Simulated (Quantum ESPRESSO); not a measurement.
# puckered PAs, 1 layer: a series in biaxial strain, part 2 of 6

Aim: how the results for puckered PAs, 1 layer change with biaxial strain.

Quantum ESPRESSO 7.5; plane-wave DFT, PBE, GBRV ultrasoft pseudopotentials.

So far. Step 2 (Relaxing cell and ions of the reference):  The last row is no step: it is a fresh SCF in the final cell with a new plane-wave basis, -0 meV from the row before.

## (3) Relaxing the ions, -4 %

The input, m0.relax.in:

```
&control
  prefix = 'm0.relax'
  outdir = './out'
  pseudo_dir = './pseudo'
  nstep = 40
  forc_conv_thr = 0.0003
  calculation = 'relax'
  tstress = .true.
/
&system
  ibrav = 0
  nat = 4
  ntyp = 2
  ecutwfc = 50
  ecutrho = 250
  occupations = 'smearing'
  smearing = 'fd'
  degauss = 0.002
/
&electrons
  conv_thr = 1e-09
  mixing_beta = 0.4
  electron_maxstep = 120
  mixing_mode = 'plain'
/
&ions
/
ATOMIC_SPECIES
  P   30.9738  p_pbe_v1.5.uspp.F.UPF
  As  74.9216  as_pbe_v1.uspp.F.UPF
CELL_PARAMETERS angstrom
  4.50946464096000 0.00000000000000 0.00000000000000
  0.00000000000000 3.36643725696000 0.00000000000000
  0.00000000000000 0.00000000000000 17.36000000000000
ATOMIC_POSITIONS crystal
  P   0.079070288900 0.000000000000 0.437176000100
  As  0.420929711100 0.500000000000 0.432175109800
  As  0.920929711100 0.000000000000 0.567824890200
  P   0.579070288900 0.500000000000 0.562823999900
K_POINTS automatic
  8 8 1 0 0 0
```

Command:

```sh
> OMP_NUM_THREADS=1 mpirun -n 4 pw.x -nk 4 -in m0.relax.in > m0.relax.out
```

Output:

```text
[banner, memory and clock lines left out]
Program PWSCF v.7.5 starts
[citation notice left out]

[...]
Message from routine setup:
[...]
bravais-lattice index     =            0
     lattice parameter (alat)  =       8.5217  a.u.
     unit-cell volume          =    1778.4507 (a.u.)^3
     number of atoms/cell      =            4
     number of atomic types    =            2
     number of electrons       =        20.00
     number of Kohn-Sham states=           14
     kinetic-energy cutoff     =      50.0000  Ry
     charge density cutoff     =     250.0000  Ry
     scf convergence threshold =      1.0E-09
     mixing beta               =       0.4000
     number of iterations used =            8  plain     mixing
     energy convergence thresh.=      1.0E-04
     force convergence thresh. =      3.0E-04
     Exchange-correlation= SLA  PW   PBE  PBE
                           (   1   4   3   4   0   0   0)
     nstep                     =           40

[...]
PseudoPot. # 1 for P  read from file:
     ./pseudo/p_pbe_v1.5.uspp.F.UPF
     Pseudo is Ultrasoft + core correction, Zval =  5.0
     Generated by new atomic code, or converted to UPF format
     Using radial grid of  903 points,  6 beta functions with:
                l(1) =   0
                l(2) =   0
                l(3) =   1
                l(4) =   1
                l(5) =   2
                l(6) =   2
     Q(r) pseudized with  8 coefficients,  rinner =    1.300   1.300   1.300
                                                       1.300   1.300

     PseudoPot. # 2 for As read from file:
     ./pseudo/as_pbe_v1.uspp.F.UPF
     Pseudo is Ultrasoft + core correction, Zval =  5.0
     Generated by new atomic code, or converted to UPF format
     Using radial grid of  875 points,  6 beta functions with:
                l(1) =   0
                l(2) =   0
                l(3) =   1
                l(4) =   1
                l(5) =   2
                l(6) =   2
     Q(r) pseudized with  8 coefficients,  rinner =    1.300   1.300   1.300
                                                       1.300   1.300

     atomic species   valence    mass     pseudopotential
     P                 5.00    30.97380     P ( 1.00)
     As                5.00    74.92160     As( 1.00)

      4 Sym. Ops. (no inversion) found ( 2 have fractional translation)

[...]
number of k points=    25  Fermi-Dirac smearing, width (Ry)=  0.0020
[...]
Dense  grid:   118699 G-vectors     FFT dimensions: (  48,  36, 180)

     Smooth grid:    84921 G-vectors     FFT dimensions: (  40,  30, 150)

     Initial potential from superposition of free atoms

     starting charge      19.9992, renormalised to      20.0000

     negative rho (up, down):  1.007E-04 0.000E+00
     Starting wfcs are   16 randomized atomic wfcs

     per-process dynamical memory:    93.6 Mb

     Self-consistent Calculation

     iteration #  1     ecut=    50.00 Ry     beta= 0.40
     Davidson diagonalization with overlap
     ethr =  1.00E-02,  avg # of iterations =  2.9

     Threshold (ethr) on eigenvalues was too large:
     Diagonalizing with lowered threshold

     Davidson diagonalization with overlap
     ethr =  3.46E-04,  avg # of iterations =  2.1

     negative rho (up, down):  1.795E-05 0.000E+00

     total energy              =    -111.53770567 Ry
     estimated scf accuracy    <       0.07064939 Ry

     iteration #  2     ecut=    50.00 Ry     beta= 0.40
[...]
negative rho (up, down):  4.778E-05 0.000E+00

[...]
total energy              =    -111.54055402 Ry
     estimated scf accuracy    <       0.01587004 Ry

     iteration #  3     ecut=    50.00 Ry     beta= 0.40
[...]
negative rho (up, down):  8.654E-05 0.000E+00

[...]
total energy              =    -111.54124770 Ry
     estimated scf accuracy    <       0.00241371 Ry

     iteration #  4     ecut=    50.00 Ry     beta= 0.40
[...]
negative rho (up, down):  1.021E-04 0.000E+00

[...]
total energy              =    -111.54162864 Ry
     estimated scf accuracy    <       0.00012376 Ry

     iteration #  5     ecut=    50.00 Ry     beta= 0.40
[...]
negative rho (up, down):  1.147E-04 0.000E+00

[...]
total energy              =    -111.54176016 Ry
     estimated scf accuracy    <       0.00003972 Ry

     iteration #  6     ecut=    50.00 Ry     beta= 0.40
[...]
negative rho (up, down):  1.217E-04 0.000E+00

[...]
total energy              =    -111.54177137 Ry
     estimated scf accuracy    <       0.00000216 Ry

     iteration #  7     ecut=    50.00 Ry     beta= 0.40
[...]
negative rho (up, down):  1.264E-04 0.000E+00

[...]
total energy              =    -111.54177660 Ry
     estimated scf accuracy    <       0.00000027 Ry

     iteration #  8     ecut=    50.00 Ry     beta= 0.40
[...]
negative rho (up, down):  1.290E-04 0.000E+00

[...]
total energy              =    -111.54177672 Ry
     estimated scf accuracy    <       0.00000014 Ry

     iteration #  9     ecut=    50.00 Ry     beta= 0.40
[...]
negative rho (up, down):  1.306E-04 0.000E+00

[...]
total energy              =    -111.54177676 Ry
     estimated scf accuracy    <          6.3E-09 Ry

     iteration # 10     ecut=    50.00 Ry     beta= 0.40
[...]
negative rho (up, down):  1.332E-04 0.000E+00

[...]
End of self-consistent calculation

          k = 0.0000 0.0000 0.0000 ( 10581 PWs)   bands (ev):

   -16.0754 -13.8540  -9.8883  -6.6613  -6.1309  -5.4441  -4.0867  -3.0050
    -2.5353  -0.9570  -0.6228   0.8660   1.8676   2.8248

          k = 0.0000 0.1674 0.0000 ( 10591 PWs)   bands (ev):

   -15.8907 -13.6633 -10.0254  -6.6101  -6.2680  -5.2798  -4.9370  -3.3725
    -2.8980  -1.0510  -0.4504   1.8025   2.3058   3.0419

[...]
the Fermi energy is    -0.7888 ev

!    total energy              =    -111.54177679 Ry
     estimated scf accuracy    <          5.8E-10 Ry
     smearing contrib. (-TS)   =      -0.00000206 Ry
     internal energy E=F+TS    =    -111.54177473 Ry

     The total energy is F=E-TS. E is the sum of the following terms:
     one-electron contribution =    -270.11170667 Ry
     hartree contribution      =     139.31157801 Ry
     xc contribution           =     -74.97617343 Ry
     ewald contribution        =      94.23452735 Ry

     convergence has been achieved in  10 iterations

     negative rho (up, down):  1.332E-04 0.000E+00

     Forces acting on atoms (cartesian axes, Ry/au):

     atom    1 type  1   force =    -0.03378166    0.00000000   -0.00275519
     atom    2 type  2   force =     0.03378166    0.00000000   -0.00907648
     atom    3 type  2   force =     0.03378166   -0.00000000    0.00907648
     atom    4 type  1   force =    -0.03378166    0.00000000    0.00275519

     Total force =     0.068882     Total SCF correction =     0.000030

     Computing stress (Cartesian axis) and pressure

     negative rho (up, down):  1.332E-04 0.000E+00
          total   stress  (Ry/bohr**3)                   (kbar)     P=       21.92
   0.00018426   0.00000000   0.00000000           27.10        0.00        0.00
   0.00000000   0.00023435   0.00000000            0.00       34.47        0.00
   0.00000000   0.00000000   0.00002849            0.00        0.00        4.19

     BFGS Geometry Optimization
     Energy error            =      4.7E-03 Ry
     Gradient error          =      3.4E-02 Ry/Bohr

     number of scf cycles    =   1
     number of bfgs steps    =   0

     energy             new  =    -111.5417767892 Ry

     new trust radius        =       0.0349797508 bohr
     new conv_thr            =       0.0000000010 Ry

ATOMIC_POSITIONS (crystal)
P                0.0751060746        0.0000000000        0.4370920149
As               0.4248939254        0.5000000000        0.4318984355
As               0.9248939254       -0.0000000000        0.5681015645
P                0.5751060746        0.5000000000        0.5629079851

[...]
NEW-OLD atomic charge density approx. for the potential

     negative rho (up, down):  1.376E-04 0.000E+00

     per-process dynamical memory:   101.8 Mb

[...]
!    total energy              =    -111.54541301 Ry
[...]
Total force =     0.037370     Total SCF correction =     0.000034
[...]
number of bfgs steps    =   1
[...]
energy             new  =    -111.5454130083 Ry
[...]
new trust radius        =       0.0384777259 bohr
[...]
!    total energy              =    -111.54703842 Ry
[...]
Total force =     0.008649     Total SCF correction =     0.000023
[...]
number of bfgs steps    =   2
[...]
energy             new  =    -111.5470384240 Ry
[...]
new trust radius        =       0.0106814820 bohr
[...]
!    total energy              =    -111.54713285 Ry
[...]
Total force =     0.004865     Total SCF correction =     0.000009
[...]
number of bfgs steps    =   3
[...]
energy             new  =    -111.5471328543 Ry
[...]
new trust radius        =       0.0060841093 bohr
[...]
!    total energy              =    -111.54716155 Ry
[...]
Total force =     0.003933     Total SCF correction =     0.000001
[...]
number of bfgs steps    =   4
[...]
energy             new  =    -111.5471615500 Ry
[...]
new trust radius        =       0.0066925202 bohr
[...]
!    total energy              =    -111.54718673 Ry
[...]
Total force =     0.003349     Total SCF correction =     0.000002
[...]
number of bfgs steps    =   5
[...]
energy             new  =    -111.5471867300 Ry
[...]
new trust radius        =       0.0100387803 bohr
[...]
!    total energy              =    -111.54721465 Ry
[...]
Total force =     0.003737     Total SCF correction =     0.000004
[...]
number of bfgs steps    =   6
[...]
energy             new  =    -111.5472146476 Ry
[...]
new trust radius        =       0.0114207394 bohr
[...]
!    total energy              =    -111.54724362 Ry
[...]
Total force =     0.004830     Total SCF correction =     0.000000
[...]
number of bfgs steps    =   7
[...]
energy             new  =    -111.5472436243 Ry
[...]
new trust radius        =       0.0125628134 bohr
[...]
!    total energy              =    -111.54728014 Ry
[...]
Total force =     0.005670     Total SCF correction =     0.000003
[...]
number of bfgs steps    =   8
[...]
energy             new  =    -111.5472801448 Ry
[...]
new trust radius        =       0.0188442201 bohr
[...]
!    total energy              =    -111.54733779 Ry
[...]
Total force =     0.006078     Total SCF correction =     0.000006
[...]
number of bfgs steps    =   9
[...]
energy             new  =    -111.5473377950 Ry
[...]
new trust radius        =       0.0282663301 bohr
[...]
Self-consistent Calculation

     iteration #  1     ecut=    50.00 Ry     beta= 0.40
     Davidson diagonalization with overlap
     ethr =  1.00E-06,  avg # of iterations =  6.6

     negative rho (up, down):  1.266E-04 0.000E+00

     total energy              =    -111.54738077 Ry
     estimated scf accuracy    <       0.00005395 Ry

[...]
iteration #  9     ecut=    50.00 Ry     beta= 0.40
[...]
negative rho (up, down):  1.257E-04 0.000E+00

[...]
End of self-consistent calculation

          k = 0.0000 0.0000 0.0000 ( 10581 PWs)   bands (ev):

   -15.7450 -13.5204  -9.8068  -6.7102  -6.0208  -5.4436  -3.6582  -3.0837
    -2.0681  -1.1710  -0.5141   1.2753   2.2120   2.7984

          k = 0.0000 0.1674 0.0000 ( 10591 PWs)   bands (ev):

   -15.5625 -13.3327  -9.9285  -6.7408  -6.0270  -5.2769  -4.5122  -3.0190
    -2.8804  -1.2233  -0.3700   1.7772   2.6698   3.1287

[...]
the Fermi energy is    -0.7242 ev

!    total energy              =    -111.54740022 Ry
     estimated scf accuracy    <          4.3E-12 Ry
     smearing contrib. (-TS)   =      -0.00000051 Ry
     internal energy E=F+TS    =    -111.54739972 Ry

     The total energy is F=E-TS. E is the sum of the f
```

The job ended after 5.4 min (4 MPI ranks of Intel Xeon Platinum 8488C (Sapphire Rapids), shared host; peak memory 0.91 GiB; 22 min of CPU time).

Step by step:

```tsv
step	energy less that of the first step (eV)	largest force (eV/Å)
1	0.0000	0.8994
2	-0.0495	0.4977
3	-0.0716	0.1392
4	-0.0729	0.0866
5	-0.0733	0.0640
6	-0.0736	0.0463
7	-0.0740	0.0675
8	-0.0744	0.0853
9	-0.0749	0.0950
10	-0.0757	0.0950
11	-0.0765	0.0684
12	-0.0769	0.0356
13	-0.0770	0.0049
```

The atoms that moved most (Å):

```tsv
atom	dx	dy	dz	length
As3	0.037	0.000	0.062	0.073
As2	0.037	0.000	-0.062	0.073
P1	-0.037	0.000	0.033	0.050
P4	-0.037	0.000	-0.033	0.050
```

Final coordinates:

```xyz
4
Lattice="4.5095 0.0000 0.0000 0.0000 3.3664 0.0000 0.0000 0.0000 17.3600" Properties=species:S:1:pos:R:3
P     0.3195    0.0000    7.6226
As    1.9352    1.6832    7.4402
As    4.1900    0.0000    9.9198
P     2.5742    1.6832    9.7374
```

The relaxation lowers the energy by 19 meV an atom.

Read from the output:

| Quantity | Value |
| --- | --- |
| free energy | -1517.6802 eV |
| Fermi energy | -0.7101 eV |

## (4) Ground state, -4 %

The self-consistent run of this member.

The input, m0.scf.in:

```
&control
  prefix = 'm0.scf'
  outdir = './out'
  pseudo_dir = './pseudo'
  calculation = 'scf'
  tprnfor = .true.
/
&system
  ibrav = 0
  nat = 4
  ntyp = 2
  ecutwfc = 40
  ecutrho = 200
  occupations = 'smearing'
  smearing = 'fd'
  degauss = 0.002
  nbnd = 14
/
&electrons
  conv_thr = 1e-09
  mixing_beta = 0.4
  electron_maxstep = 120
  mixing_mode = 'plain'
/
ATOMIC_SPECIES
  P   30.9738  p_pbe_v1.5.uspp.F.UPF
  As  74.9216  as_pbe_v1.uspp.F.UPF
CELL_PARAMETERS angstrom
  4.50946464096000 0.00000000000000 0.00000000000000
  0.00000000000000 3.36643725696000 0.00000000000000
  0.00000000000000 0.00000000000000 17.36000000000000
ATOMIC_POSITIONS crystal
  P   0.070850550700 0.000000000000 0.439087188400
  As  0.429149449300 0.500000000000 0.428583554600
  As  0.929149449300 0.000000000000 0.571416445400
  P   0.570850550700 0.500000000000 0.560912811600
K_POINTS automatic
  8 8 1 0 0 0
```

Command:

```sh
> OMP_NUM_THREADS=1 mpirun -n 4 pw.x -nk 4 -in m0.scf.in > m0.scf.out
```

Output:

```text
[banner, memory and clock lines left out]
Program PWSCF v.7.5 starts
[citation notice left out]

[...]
Message from routine setup:
[...]
bravais-lattice index     =            0
     lattice parameter (alat)  =       8.5217  a.u.
     unit-cell volume          =    1778.4507 (a.u.)^3
     number of atoms/cell      =            4
     number of atomic types    =            2
     number of electrons       =        20.00
     number of Kohn-Sham states=           14
     kinetic-energy cutoff     =      40.0000  Ry
     charge density cutoff     =     200.0000  Ry
     scf convergence threshold =      1.0E-09
     mixing beta               =       0.4000
     number of iterations used =            8  plain     mixing
     Exchange-correlation= SLA  PW   PBE  PBE
                           (   1   4   3   4   0   0   0)

[...]
PseudoPot. # 1 for P  read from file:
     ./pseudo/p_pbe_v1.5.uspp.F.UPF
     Pseudo is Ultrasoft + core correction, Zval =  5.0
     Generated by new atomic code, or converted to UPF format
     Using radial grid of  903 points,  6 beta functions with:
                l(1) =   0
                l(2) =   0
                l(3) =   1
                l(4) =   1
                l(5) =   2
                l(6) =   2
     Q(r) pseudized with  8 coefficients,  rinner =    1.300   1.300   1.300
                                                       1.300   1.300

     PseudoPot. # 2 for As read from file:
     ./pseudo/as_pbe_v1.uspp.F.UPF
     Pseudo is Ultrasoft + core correction, Zval =  5.0
     Generated by new atomic code, or converted to UPF format
     Using radial grid of  875 points,  6 beta functions with:
                l(1) =   0
                l(2) =   0
                l(3) =   1
                l(4) =   1
                l(5) =   2
                l(6) =   2
     Q(r) pseudized with  8 coefficients,  rinner =    1.300   1.300   1.300
                                                       1.300   1.300

     atomic species   valence    mass     pseudopotential
     P                 5.00    30.97380     P ( 1.00)
     As                5.00    74.92160     As( 1.00)

      4 Sym. Ops. (no inversion) found ( 2 have fractional translation)

[...]
number of k points=    25  Fermi-Dirac smearing, width (Ry)=  0.0020
[...]
Dense  grid:    84921 G-vectors     FFT dimensions: (  40,  30, 150)

     Smooth grid:    60779 G-vectors     FFT dimensions: (  36,  30, 135)

     Initial potential from superposition of free atoms

     starting charge      19.9992, renormalised to      20.0000

     negative rho (up, down):  1.229E-04 0.000E+00
     Starting wfcs are   16 randomized atomic wfcs

     per-process dynamical memory:    66.9 Mb

     Self-consistent Calculation

     iteration #  1     ecut=    40.00 Ry     beta= 0.40
     Davidson diagonalization with overlap
     ethr =  1.00E-02,  avg # of iterations =  2.7

     Threshold (ethr) on eigenvalues was too large:
     Diagonalizing with lowered threshold

     Davidson diagonalization with overlap
     ethr =  3.35E-04,  avg # of iterations =  2.4

     negative rho (up, down):  1.901E-04 0.000E+00

     total energy              =    -111.54226975 Ry
     estimated scf accuracy    <       0.06880619 Ry

     iteration #  2     ecut=    40.00 Ry     beta= 0.40
[...]
negative rho (up, down):  2.412E-04 0.000E+00

[...]
total energy              =    -111.54635664 Ry
     estimated scf accuracy    <       0.01498788 Ry

     iteration #  3     ecut=    40.00 Ry     beta= 0.40
[...]
negative rho (up, down):  2.892E-04 0.000E+00

[...]
total energy              =    -111.54670897 Ry
     estimated scf accuracy    <       0.00308990 Ry

     iteration #  4     ecut=    40.00 Ry     beta= 0.40
[...]
negative rho (up, down):  2.933E-04 0.000E+00

[...]
total energy              =    -111.54702641 Ry
     estimated scf accuracy    <       0.00010247 Ry

     iteration #  5     ecut=    40.00 Ry     beta= 0.40
[...]
negative rho (up, down):  3.011E-04 0.000E+00

[...]
total energy              =    -111.54715297 Ry
     estimated scf accuracy    <       0.00004733 Ry

     iteration #  6     ecut=    40.00 Ry     beta= 0.40
[...]
negative rho (up, down):  3.049E-04 0.000E+00

[...]
total energy              =    -111.54715653 Ry
     estimated scf accuracy    <       0.00000710 Ry

     iteration #  7     ecut=    40.00 Ry     beta= 0.40
[...]
negative rho (up, down):  3.077E-04 0.000E+00

[...]
total energy              =    -111.54716148 Ry
     estimated scf accuracy    <       0.00000024 Ry

     iteration #  8     ecut=    40.00 Ry     beta= 0.40
[...]
negative rho (up, down):  3.089E-04 0.000E+00

[...]
total energy              =    -111.54716230 Ry
     estimated scf accuracy    <       0.00000009 Ry

     iteration #  9     ecut=    40.00 Ry     beta= 0.40
[...]
negative rho (up, down):  3.102E-04 0.000E+00

[...]
total energy              =    -111.54716232 Ry
     estimated scf accuracy    <       0.00000001 Ry

     iteration # 10     ecut=    40.00 Ry     beta= 0.40
[...]
negative rho (up, down):  3.119E-04 0.000E+00

[...]
End of self-consistent calculation

          k = 0.0000 0.0000 0.0000 (  7639 PWs)   bands (ev):

   -15.7619 -13.5038  -9.8447  -6.7140  -6.0147  -5.4668  -3.6646  -3.0772
    -2.0476  -1.1846  -0.4805   1.2754   2.2158   2.7699

          k = 0.0000 0.1674 0.0000 (  7657 PWs)   bands (ev):

   -15.5796 -13.3163  -9.9653  -6.7403  -6.0243  -5.2999  -4.5178  -3.0097
    -2.8652  -1.2374  -0.3346   1.7497   2.6673   3.1293

[...]
the Fermi energy is    -0.7100 ev

!    total energy              =    -111.54716234 Ry
     estimated scf accuracy    <          6.5E-10 Ry
     smearing contrib. (-TS)   =      -0.00000027 Ry
     internal energy E=F+TS    =    -111.54716207 Ry

     The total energy is F=E-TS. E is the sum of the following terms:
     one-electron contribution =    -267.48145518 Ry
     hartree contribution      =     138.06544140 Ry
     xc contribution           =     -74.88821012 Ry
     ewald contribution        =      92.75706183 Ry

     convergence has been achieved in  10 iterations

     negative rho (up, down):  3.119E-04 0.000E+00

     Forces acting on atoms (cartesian axes, Ry/au):

     atom    1 type  1   force =    -0.00027805   -0.00000000   -0.00010899
     atom    2 type  2   force =     0.00027805    0.00000000   -0.00013866
     atom    3 type  2   force =     0.00027805   -0.00000000    0.00013866
     atom    4 type  1   force =    -0.00027805    0.00000000    0.00010899

     Total force =     0.000609     Total SCF correction =     0.000024

[...]
```

Elapsed: 23 s, on 4 MPI ranks; peak memory 0.65 GiB; 89 s of CPU time.

This step gave:

* free energy: -1517.6765 eV
* Fermi energy: -0.71 eV
* valence top, on the run's zero: -0.9582 eV
* conduction bottom, on the run's zero: -0.4805 eV
* gap by band count: 0.4777 eV

(Continued in part 3 of 6.)

[Logs are printed without paths, hosts, clocks, repeated set-up lines and the standing remarks that a program may print on its own settings, such as how far it seeks lower states.]

[Hosts, paths, dates, database ids (printed as entryN), source tags and the programs' standing remarks are cut or masked in the printed files.]

[Maps of the electrostatic potential energy from the unnamed code leave out the sawtooth potential of an applied field or a dipole correction, so their vacuum need not be flat; planar profiles and work functions include it.]
